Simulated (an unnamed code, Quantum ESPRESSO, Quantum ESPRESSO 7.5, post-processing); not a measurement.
## Thickness dependence of 1T-CdCl2

Wanted: polarisability and band edges of 1T-CdCl2, layer by layer.

Method: plane-wave DFT, LDA, GBRV ultrasoft pseudopotentials (geometry by the unnamed code with PAW datasets; geometry under PBE and PBE-D3(BJ)), in Quantum ESPRESSO 7.5.

### Step 1. The starting structure

The cell holds 3 atoms: 2 Cl and 1 Cd. Cell: a = 3.910 Å, b = 3.910 Å, c = 18.789 Å, α = 90.0°, β = 90.0°, γ = 120.0°. It derives from CdCl2. Vacuum lies along c.

### Step 2. Relaxation with the unnamed code, 1 layer

A relaxation in the unnamed code fixes the structure of this slab for the runs on it.

input.yaml reads:

```yaml
crystal:
  lattice:
    - [3.91, 0.0, 0.0]
    - [-1.955, 3.3861593288, 0.0]
    - [0.0, 0.0, 18.788854382]
  atoms:
    - { symbol: Cl, position: [0.6666666667, 0.3333333333, 0.4523958634] }
    - { symbol: Cd, position: [0.0, 0.0, 0.5] }
    - { symbol: Cl, position: [0.3333333333, 0.6666666667, 0.5476041366] }
kpoints:
  mp_grid: { grid: [6, 6, 1] }
hamiltonian:
  xc: pbe
scf:
  occupations: { method: fermi_dirac, width: 0.05 }
  convergence: { dr2_threshold: 1.0e-08 }
efield:
  axis: 3
  dipole_correction: true
  ramp_position: 0.97
  ramp_width: 0.04
relax:
  f_tol: 0.01
  cell: { fix: [c, alpha, beta] }
output:
  write_potential: true
  write_density: true
  volumetric_format: npy
```

On the command line:

```console
$ dft run input.yaml --threads 4 --pin off --max-ram 8192MiB --backend cpu --events-out ev --progress --plain --runs-dir out
```

Planned after this: self-consistent run, 1 layer: no field; electrostatic potential, 1 layer; ground state, 1 layer: field 0.1 V/Å; bands along a path, 1 layer: no field; polarisability from the dipole between 0 and 0.1 V/A, 1 layer; geometry from the unnamed code, 2 layers; self-consistent run, 2 layers: no field; potential by pp.x, 2 layers; ground state, 2 layers: field 0.1 V/Å; bands along a path, 2 layers: no field; polarisability from the dipole between 0 and 0.1 V/A, 2 layers; geometry from the unnamed code, 3 layers; self-consistent run, 3 layers: no field; electrostatic potential, 3 layers; self-consistent run, 3 layers: field 0.1 V/Å; bands along a path, 3 layers: no field; polarisability from the dipole between 0 and 0.1 V/A, 3 layers; the series side by side; worked from the printed numbers. Settings of the main run: tefield on, dipfield on, cutoff 40 Ry, smearing, fd smearing, smearing width 0.004 Ry, edir 3, emaxpos 0.97, eopreg 0.04, eamp 0 Hartree a.u., nbnd 17, SCF threshold 1.00e-9 Ry, gbrv-lda-1.5 potentials, 6×6×1 k-mesh, mpi ranks 4, pools 2, omp threads 1, 1 layers.

Q: Predict the 4πα/A of 1 layer; and gap along the path, 1 layer.

The sheet polarisability 4πα/A grows as 3.98, 8.06 and 12.07 Å for 1, 2 and 3 layers (LDA, GBRV ultrasoft). The last layer adds 5.85 Å between the outermost mean planes and 4.01 Å of 4πα/A; 1 − 1/ε = 0.685 gives ε = 3.2 along the normal for the stacked crystal at this spacing. The gap runs 3.61, 3.43 and 3.34 eV, falling with each layer as bands that reach between the layers split.

```
4πα/A of 1 layer                         : 3.98 Å
gap along the path, 1 layer              : 3.61 eV
Kohn-Sham ionisation potential, 1 layer  : 8.21 eV
4πα/A of 2 layers                        : 8.06 Å
gap along the path, 2 layers             : 3.43 eV
Kohn-Sham ionisation potential, 2 layers : 8.13 eV
4πα/A of 3 layers                        : 12.07 Å
gap along the path, 3 layers             : 3.34 eV
Kohn-Sham ionisation potential, 3 layers : 8.13 eV
```

The single layer was relaxed under plain PBE (a = 3.914 Å), the stacks with a dispersion correction (a = 3.850 Å for two layers), so the first step mixes stacking with a strain of -1.6 %. The nearest atoms of neighbouring layers lie 3.71 Å apart. One stacking was chosen. The ions are clamped in the field. Semilocal gaps are too small and shrink less with thickness than quasiparticle gaps, which also feel the screening by neighbours. Spin-orbit coupling is left out; depending on the atoms that carry the levels of interest, it can split and shift them by tens to hundreds of meV.

Measured cost of this study's runs, whether or not they are used above (CdCl2), on shared hosts:

| program | run | level | atoms | k-mesh | cutoff | hardware | runs | wall time |
| --- | --- | --- | --- | --- | --- | --- | --- | --- |
| unnamed code | cell relaxation | PBE | 3 | 6×6×1 | 420 eV | 4 threads of Arm Neoverse V2 | 1 | 5.7 s |
| unnamed code | cell relaxation | PBE-D3(BJ) | 6 | 6×6×1 | 420 eV | 4 threads of Arm Neoverse V2 | 1 | 16 s |
| unnamed code | cell relaxation | PBE-D3(BJ) | 9 | 6×6×1 | 420 eV | 4 threads of Arm Neoverse V2 | 1 | 39 s |

Each time is that of one step. Some steps read the files of earlier runs, which need not all be listed here.

[Logs are printed without paths, hosts, clocks, repeated set-up lines and the standing remarks that a program may print on its own settings, such as how far it seeks lower states.]

[Hosts, paths, dates, database ids (printed as entryN), source tags and the programs' standing remarks are cut or masked in the printed files.]

[Maps of the electrostatic potential energy from the unnamed code leave out the sawtooth potential of an applied field or a dipole correction, so their vacuum need not be flat; planar profiles and work functions include it.]
